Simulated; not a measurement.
Records of electronic-structure calculations.

## Mo wire along [100], 25 atoms a period: bands along the axis

The cell holds 25 atoms: 25 Mo. Its edges and angles: a = 19.440 Å, b = 19.440 Å, c = 3.110 Å, α = 90.0°, β = 90.0°, γ = 90.0°. Vacuum lies along a and b. The structure's axis is c.

* method: DFT PBE, plane waves, PAW; relaxation of a wire's period; PAW set soft_1 (and 1 further level or step)
* program: unnamed code
* settings of one run: cutoff 420 eV, 1×1×26 k-mesh, Fermi-Dirac occupations, smearing width 0.05 eV, PAW set soft 1
* cost: 2 runs, 25 s in all on 1 × NVIDIA GB200 with 16 threads of Arm Neoverse V2, shared host (the runs of this entry)
* notes: Values taken over the cell’s volume include its vacuum. The program’s warnings: band table not solved further.
* cell length, PBE: 3.110 Å
* ballistic conductance by band crossings, a lower bound, PBE: 24 G₀

Under PBE the cell's length is 3.11 Å, and the bands cross the Fermi level 24 times between Γ and Z, which gives a perfect wire at least 24 G₀ (opposite crossings within one step of the path cancel in such a count). No spin was allowed, though thin wires with open d shells can turn magnetic.

[Hosts, paths, dates, database ids (printed as entryN), source tags and the programs' standing remarks are cut or masked in the printed files.]
